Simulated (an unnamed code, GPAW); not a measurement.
# Work function of CN/Ir(100) at several levels, part 2 of 3

How far do functional and basis move the work function of CN/Ir(100)?

GPAW 26.7.0 and the unnamed code; unnamed-code plane waves; slab in vacuum with a dipole correction, relaxation (the session's first sound run).

So far, upper work function (eV): step 2 (relaxing the atoms) 9.33.

### 3. Plane waves, PBE

With the geometry fixed, the planar mean of the potential gives the vacuum level on each side.

This step: GPAW, PAW setups; slab in vacuum (GPAW 26.7.0).

The input, run.py:

```python
import json
import numpy as np
from ase import Atoms
from gpaw import GPAW, PW

slab = Atoms(
    ['Ir', 'Ir', 'Ir', 'Ir', 'C', 'N'],
    positions=[
        [1.35765, 1.35765, 7.00000],
        [0.00000, 0.00000, 8.92000],
        [1.35765, 1.35765, 10.84000],
        [0.00000, 0.00000, 12.76053],
        [-0.00000, 0.00000, 14.67237],
        [-0.00000, 0.00000, 15.86039]],
    cell=[[2.71529, 0.0, 0.0], [0.0, 2.71529, 0.0], [0.0, 0.0, 23.11]],
    pbc=[True, True, False])

slab.calc = GPAW(mode=PW(500), xc='PBE', kpts={'size': (12, 12, 1), 'gamma': True},
                 occupations={'name': 'fermi-dirac', 'width': 0.1}, nbands='140%',
                 convergence={'density': 1e-05}, maxiter=200,
                 poissonsolver={'dipolelayer': 'xy'},
                 symmetry={'tolerance': 1e-3}, txt='slab.txt')
result = {}
energy = slab.get_potential_energy()
fermi = slab.calc.get_fermi_level()
v = slab.calc.get_electrostatic_potential().mean((0, 1)) - fermi
n = slab.calc.get_pseudo_density().mean((0, 1))
L = slab.cell[2, 2]
z = np.arange(len(v)) * L / len(v)
low, high = slab.positions[:, 2].min(), slab.positions[:, 2].max()
below, above = np.interp([low - 4.8, high + 4.8], z, v)
slopes = [np.interp(x, z, np.gradient(v, z)) for x in (low - 4.8, high + 4.8)]
eps = np.array([[slab.calc.get_eigenvalues(k, s) for k in range(len(slab.calc.get_ibz_k_points()))]
                for s in range(slab.calc.get_number_of_spins())]) - fermi
top, bottom = eps[eps < 0].max(), eps[eps > 0].min()
dipole = slab.get_dipole_moment()[2]
print(f'energy {energy:.4f} eV, Fermi level {fermi:.4f} eV, dipole {dipole:.5f} e A')
print(f'potential 4.8 A off the faces, from the Fermi level: lower {below:.4f} eV, upper {above:.4f} eV')
print(f'slope of the potential there: lower {slopes[0]:.5f}, upper {slopes[1]:.5f} eV/A')
print(f'nearest levels on the mesh: {top:.4f} and {bottom:.4f} eV')
print('magnetic moment', round(slab.get_magnetic_moment(), 3))
result.update(energy=energy, fermi=fermi, dipole=dipole, below=below, above=above, slopes=slopes, edges=[top, bottom],
              z=z.tolist(), v=v.tolist(), n=n.tolist(), positions=slab.positions.tolist(),
              forces=slab.get_forces(apply_constraint=False).tolist(), moments=slab.get_magnetic_moments().tolist())
json.dump(result, open('result.json', 'w'))
```

Started as:

```
> OMP_NUM_THREADS=1 OPENBLAS_NUM_THREADS=2 python run.py
```

What it wrote:

```text
energy -50.3757 eV, Fermi level 1.0450 eV, dipole -0.15038 e A
potential 4.8 A off the faces, from the Fermi level: lower 5.5695 eV, upper 9.2616 eV
slope of the potential there: lower -0.00021, upper 0.00077 eV/A
nearest levels on the mesh: -0.0013 and 0.0210 eV
magnetic moment 0.0
```

This step gave:

```
dipole along the normal                    : -0.1504 e·Å
levels nearest the Fermi level on the mesh : -0.001263, 0.02101 eV from the Fermi level
upper work function                        : 9.262 eV
lower work function                        : 5.569 eV
```

The electrostatic potential energy of an electron (without an applied field's), less the Fermi level, planar mean oscillates, so the rows of the table below give means over windows of 1 Å about each position, cut where the curve ends. Its maxima inside the range that stand out by 2 % of the span (Å: eV): 8.0: -4.34, 9.9: -4.71, 11.8: -4.84, 14.0: 1.33, 15.3: 1.22, 22.6: 9.26. Its minima: 7.0: -25.9, 9.0: -26.6, 10.9: -26.6, 12.7: -26.0, 14.6: -9.34, 15.9: -8.50.

Electrostatic potential energy of an electron (without an applied field's), less the Fermi level, planar mean against z; means over each step:

| z (Å) | electrostatic potential energy of an electron (without an applied field's), less the Fermi level, planar mean (eV) |
| --- | --- |
| 0 | 6.27 |
| 1 | 5.57 |
| 2 | 5.57 |
| 3 | 5.57 |
| 4 | 5.54 |
| 5 | 5.15 |
| 6 | -0.804 |
| 7 | -20.5 |
| 8 | -7.93 |
| 9 | -21.1 |
| 10 | -8.72 |
| 11 | -20.6 |
| 12 | -9.56 |
| 13 | -18.6 |
| 14 | -1.17 |
| 15 | -3.47 |
| 16 | -2.23 |
| 17 | 8.50 |
| 18 | 9.24 |
| 19 | 9.26 |
| 20 | 9.26 |
| 21 | 9.26 |
| 22 | 9.26 |
| 23 | 8.88 |

The pseudo valence density, planar mean oscillates, so the rows of the table below give means over windows of 1.93 Å about each position, cut where the curve ends. Its maxima inside the range that stand out by 2 % of the span (Å: e/Å³): 6.9: 1.95, 8.9: 1.97, 10.8: 1.98, 12.7: 1.98, 15.6: 0.589. Its minima: 7.9: 0.496, 9.8: 0.494, 11.7: 0.478, 13.9: 0.300.

Table of pseudo valence density, planar mean by z; means over each step:

z (Å), pseudo valence density, planar mean (e/Å³) and a bar:
```
     2.90       0.00 
     4.83       0.02 #
     6.76       0.97 ###########################
     8.69       1.06 ##############################
    10.62       1.06 ##############################
    12.55       1.03 #############################
    14.48       0.40 ###########
    16.41       0.31 #########
    18.34       0.00 
    20.27       0.00
```

Force by atom:

| atom | x (eV/Å) | y (eV/Å) | z (eV/Å) | size |
| --- | --- | --- | --- | --- |
| Ir1 | 0.00 | 0.00 | 0.68 | 0.68 |
| Ir2 | 0.00 | 0.00 | -1.26 | 1.26 |
| Ir3 | 0.00 | 0.00 | 0.60 | 0.60 |
| Ir4 | 0.00 | 0.00 | -0.03 | 0.03 |
| C5 | 0.00 | 0.00 | -0.34 | 0.34 |
| N6 | 0.00 | 0.00 | 0.27 | 0.27 |

The potential is flat to 7.7e-4 eV/Å where it is read, so the vacuum is wide enough. The geometry is the other program's minimum; here the largest force on a free atom is 0.34 eV/Å.

### 4. Self-consistent run: xc = "vdW-DF2"

The same geometry under vdW-DF2, to see how far the functional moves the levels against the vacuum (the van der Waals functionals take revPBE setups).

Changes to run.py since step 3:

```diff
@@ -17,3 +17,3 @@
 
-slab.calc = GPAW(mode=PW(500), xc='PBE', kpts={'size': (12, 12, 1), 'gamma': True},
+slab.calc = GPAW(mode=PW(500), xc='vdW-DF2', kpts={'size': (12, 12, 1), 'gamma': True},
                  occupations={'name': 'fermi-dirac', 'width': 0.1}, nbands='140%',
```

What it wrote:

```text
energy -686.9065 eV, Fermi level 0.9472 eV, dipole -0.15705 e A
potential 4.8 A off the faces, from the Fermi level: lower 5.8335 eV, upper 9.6895 eV
slope of the potential there: lower -0.00072, upper 0.00080 eV/A
nearest levels on the mesh: -0.0077 and 0.0199 eV
magnetic moment 0.0
```

Numbers from this step:

```yaml
dipole_along_the_normal: -0.1571 e·Å
levels_nearest_the_fermi_level_on_the_mesh: -0.007730, 0.01994 eV from the Fermi level
upper_work_function: 9.690 eV
lower_work_function: 5.834 eV
```

The electrostatic potential energy of an electron (without an applied field's), less the Fermi level, planar mean oscillates, so the rows of the table below give means over windows of 1 Å about each position, cut where the curve ends. Its maxima inside the range that stand out by 2 % of the span (Å: eV): 8.0: -4.72, 9.9: -5.07, 11.8: -5.24, 14.0: 1.08, 15.3: 1.34, 22.6: 9.69. Its minima: 7.0: -26.1, 9.0: -26.8, 10.9: -26.8, 12.7: -26.2, 14.6: -9.27, 15.9: -8.22.

Table of electrostatic potential energy of an electron (without an applied field's), less the Fermi level, planar mean by z; means over each step:

| z (Å) | electrostatic potential energy of an electron (without an applied field's), less the Fermi level, planar mean (eV) |
| --- | --- |
| 0 | 6.56 |
| 1 | 5.83 |
| 2 | 5.83 |
| 3 | 5.83 |
| 4 | 5.79 |
| 5 | 5.31 |
| 6 | -0.886 |
| 7 | -20.8 |
| 8 | -8.28 |
| 9 | -21.4 |
| 10 | -9.05 |
| 11 | -20.8 |
| 12 | -9.91 |
| 13 | -18.8 |
| 14 | -1.38 |
| 15 | -3.38 |
| 16 | -1.95 |
| 17 | 8.90 |
| 18 | 9.67 |
| 19 | 9.69 |
| 20 | 9.69 |
| 21 | 9.69 |
| 22 | 9.69 |
| 23 | 9.29 |

Table of pseudo valence density, planar mean by z:

| z (Å) | pseudo valence density, planar mean (e/Å³) |
| --- | --- |
| 3.0 | 8.7e-5 |
| 3.5 | 3.2e-4 |
| 4.0 | 0.00116 |
| 4.5 | 0.00412 |
| 5.0 | 0.0142 |
| 5.5 | 0.0531 |
| 6.0 | 0.206 |
| 6.5 | 0.798 |
| 7.0 | 1.92 |
| 7.5 | 0.843 |
| 8.0 | 0.498 |
| 8.5 | 1.02 |
| 9.0 | 1.89 |
| 9.5 | 0.723 |
| 10.0 | 0.506 |
| 10.5 | 1.26 |
| 11.0 | 1.78 |
| 11.5 | 0.622 |
| 12.0 | 0.537 |
| 12.5 | 1.51 |
| 13.0 | 1.52 |
| 13.5 | 0.434 |
| 14.0 | 0.308 |
| 14.5 | 0.400 |
| 15.0 | 0.461 |
| 15.5 | 0.559 |
| 16.0 | 0.584 |
| 16.5 | 0.220 |
| 17.0 | 0.0366 |
| 17.5 | 0.00560 |
| 18.0 | 8.9e-4 |
| 18.5 | 1.4e-4 |

Force by atom:

| atom | x (eV/Å) | y (eV/Å) | z (eV/Å) | size |
| --- | --- | --- | --- | --- |
| Ir1 | 0.00 | 0.00 | -0.88 | 0.88 |
| Ir2 | 0.00 | 0.00 | -1.20 | 1.20 |
| Ir3 | 0.00 | 0.00 | 0.56 | 0.56 |
| Ir4 | 0.00 | 0.00 | 0.53 | 0.53 |
| C5 | 0.00 | 0.00 | 1.10 | 1.10 |
| N6 | 0.00 | 0.00 | 0.19 | 0.19 |

The upper face's work function is 9.690 eV, against 9.262 eV in the first plane-wave PBE run at this geometry.

### 5. OptPBE vdW: xc = "optPBE-vdW"

The same geometry under optPBE-vdW, to see how far the functional moves the levels against the vacuum (the van der Waals functionals take revPBE setups).

Changes to run.py since step 4:

```diff
@@ -17,3 +17,3 @@
 
-slab.calc = GPAW(mode=PW(500), xc='vdW-DF2', kpts={'size': (12, 12, 1), 'gamma': True},
+slab.calc = GPAW(mode=PW(500), xc='optPBE-vdW', kpts={'size': (12, 12, 1), 'gamma': True},
                  occupations={'name': 'fermi-dirac', 'width': 0.1}, nbands='140%',
```

What it wrote:

```text
energy -119.1213 eV, Fermi level 0.9297 eV, dipole -0.15245 e A
potential 4.8 A off the faces, from the Fermi level: lower 5.7274 eV, upper 9.4704 eV
slope of the potential there: lower -0.00045, upper 0.00079 eV/A
nearest levels on the mesh: -0.0016 and 0.0280 eV
magnetic moment 0.0
```

Numbers from this step:

* dipole along the normal: -0.1524 e·Å
* levels nearest the Fermi level on the mesh: -0.001564, 0.02801 eV from the Fermi level
* upper work function: 9.470 eV
* lower work function: 5.727 eV

The upper face's work function is 9.470 eV, against 9.262 eV in the first plane-wave PBE run at this geometry.

### 6. Self-consistent run: xc = "RPBE"

The same geometry under RPBE, to see how far the functional moves the levels against the vacuum.

Changes to run.py since step 5:

```diff
@@ -17,3 +17,3 @@
 
-slab.calc = GPAW(mode=PW(500), xc='optPBE-vdW', kpts={'size': (12, 12, 1), 'gamma': True},
+slab.calc = GPAW(mode=PW(500), xc='RPBE', kpts={'size': (12, 12, 1), 'gamma': True},
                  occupations={'name': 'fermi-dirac', 'width': 0.1}, nbands='140%',
```

What it wrote:

```text
energy -47.3054 eV, Fermi level 1.1609 eV, dipole -0.15095 e A
potential 4.8 A off the faces, from the Fermi level: lower 5.4186 eV, upper 9.1247 eV
slope of the potential there: lower -0.00028, upper 0.00076 eV/A
nearest levels on the mesh: -0.0014 and 0.0218 eV
magnetic moment 0.0
```

Numbers from this step:

```yaml
dipole_along_the_normal: -0.1509 e·Å
levels_nearest_the_fermi_level_on_the_mesh: -0.001428, 0.02184 eV from the Fermi level
upper_work_function: 9.125 eV
lower_work_function: 5.419 eV
```

Table of electrostatic potential energy of an electron (without an applied field's), less the Fermi level, planar mean by z:

z (Å), electrostatic potential energy of an electron (without an applied field's), less the Fermi level, planar mean (eV) and a bar from the least value:
```
      0.0        7.3 ############################
      0.5        5.4 ###########################
      1.0        5.4 ###########################
      1.5        5.4 ###########################
      2.0        5.4 ###########################
      2.5        5.4 ###########################
      3.0        5.4 ###########################
      3.5        5.4 ###########################
      4.0        5.4 ###########################
      4.5        5.3 ###########################
      5.0        5.1 ###########################
      5.5        4.2 ##########################
      6.0        0.6 #######################
      6.5      -11.9 ############
      7.0      -25.9 
      7.5      -12.8 ###########
      8.0       -4.5 ##################
      8.5      -16.2 ########
      9.0      -26.1 
      9.5      -10.8 #############
     10.0       -5.4 ##################
     10.5      -19.2 ######
     11.0      -24.7 #
     11.5       -8.7 ###############
     12.0       -6.5 #################
     12.5      -21.6 ####
     13.0      -22.0 ###
     13.5       -4.4 ##################
     14.0        1.1 #######################
     14.5       -7.2 ################
     15.0       -2.6 ####################
     15.5       -0.9 #####################
     16.0       -6.0 #################
     16.5        6.2 ############################
     17.0        8.7 ##############################
     17.5        9.1 ##############################
     18.0        9.1 ##############################
     18.5        9.1 ##############################
     19.0        9.1 ##############################
     19.5        9.1 ##############################
     20.0        9.1 ##############################
     20.5        9.1 ##############################
     21.0        9.1 ##############################
     21.5        9.1 ##############################
     22.0        9.1 ##############################
     22.5        9.1 ##############################
     23.0        7.9 #############################
```

The upper face's work function is 9.125 eV, against 9.262 eV in the first plane-wave PBE run at this geometry.

### 7. Self-consistent run

The same geometry under PBEsol, to see how far the functional moves the levels against the vacuum.

Changes to run.py since step 6:

```diff
@@ -17,3 +17,3 @@
 
-slab.calc = GPAW(mode=PW(500), xc='RPBE', kpts={'size': (12, 12, 1), 'gamma': True},
+slab.calc = GPAW(mode=PW(500), xc='PBEsol', kpts={'size': (12, 12, 1), 'gamma': True},
                  occupations={'name': 'fermi-dirac', 'width': 0.1}, nbands='140%',
```

What it wrote:

```text
FileNotFoundError: Could not find required PAW dataset file "Ir.PBEsol".
```

The program refused the input before any cycle.

The program's message: “FileNotFoundError: Could not find required PAW dataset file "Ir.PBEsol".”

### 8. Real-space grid: mode = "fd"

A real-space grid is a second complete basis, so it checks the plane-wave result.

Changes to run.py since step 7:

```diff
@@ -3,3 +3,3 @@
 from ase import Atoms
-from gpaw import GPAW, PW
+from gpaw import GPAW
 
@@ -17,3 +17,3 @@
 
-slab.calc = GPAW(mode=PW(500), xc='PBEsol', kpts={'size': (12, 12, 1), 'gamma': True},
+slab.calc = GPAW(mode='fd', h=0.18, xc='PBE', kpts={'size': (12, 12, 1), 'gamma': True},
                  occupations={'name': 'fermi-dirac', 'width': 0.1}, nbands='140%',
```

What it wrote:

```text
energy -51.0603 eV, Fermi level -7.4550 eV, dipole -0.15369 e A
potential 4.8 A off the faces, from the Fermi level: lower 5.5688 eV, upper 9.3410 eV
slope of the potential there: lower -0.00040, upper 0.00001 eV/A
nearest levels on the mesh: -0.0011 and 0.0211 eV
magnetic moment 0.0
```

This step gave:

```
dipole along the normal                    : -0.1537 e·Å
levels nearest the Fermi level on the mesh : -0.001088, 0.02112 eV from the Fermi level
upper work function                        : 9.341 eV
lower work function                        : 5.569 eV
```

The upper face's work function is 9.341 eV, against 9.262 eV in the first plane-wave PBE run at this geometry.

### 9. Atomic orbitals: mode = "lcao"

Atom-centred orbitals end a few angstrom from the surface, which tests how much the density's tail matters.

Changes to run.py since step 8:

```diff
@@ -17,4 +17,4 @@
 
-slab.calc = GPAW(mode='fd', h=0.18, xc='PBE', kpts={'size': (12, 12, 1), 'gamma': True},
-                 occupations={'name': 'fermi-dirac', 'width': 0.1}, nbands='140%',
+slab.calc = GPAW(mode='lcao', basis='dzp', h=0.18, xc='PBE', kpts={'size': (12, 12, 1), 'gamma': True},
+                 occupations={'name': 'fermi-dirac', 'width': 0.1}, nbands='120%',
                  convergence={'density': 1e-05}, maxiter=200,
```

What it wrote:

```text
energy -48.9011 eV, Fermi level -7.3847 eV, dipole -0.14515 e A
potential 4.8 A off the faces, from the Fermi level: lower 5.6034 eV, upper 9.1661 eV
slope of the potential there: lower -0.00039, upper 0.00000 eV/A
nearest levels on the mesh: -0.0072 and 0.0238 eV
magnetic moment 0.0
```

Numbers from this step:

| Quantity | Value |
| --- | --- |
| dipole along the normal | -0.1452 e·Å |
| levels nearest the Fermi level on the mesh | -0.007153, 0.02377 eV from the Fermi level |
| upper work function | 9.166 eV |
| lower work function | 5.603 eV |

[end of part 2 of 3]

[Logs are printed without paths, hosts, clocks, repeated set-up lines and the standing remarks that a program may print on its own settings, such as how far it seeks lower states.]

[Hosts, paths, dates, database ids (printed as entryN), source tags and the programs' standing remarks are cut or masked in the printed files.]
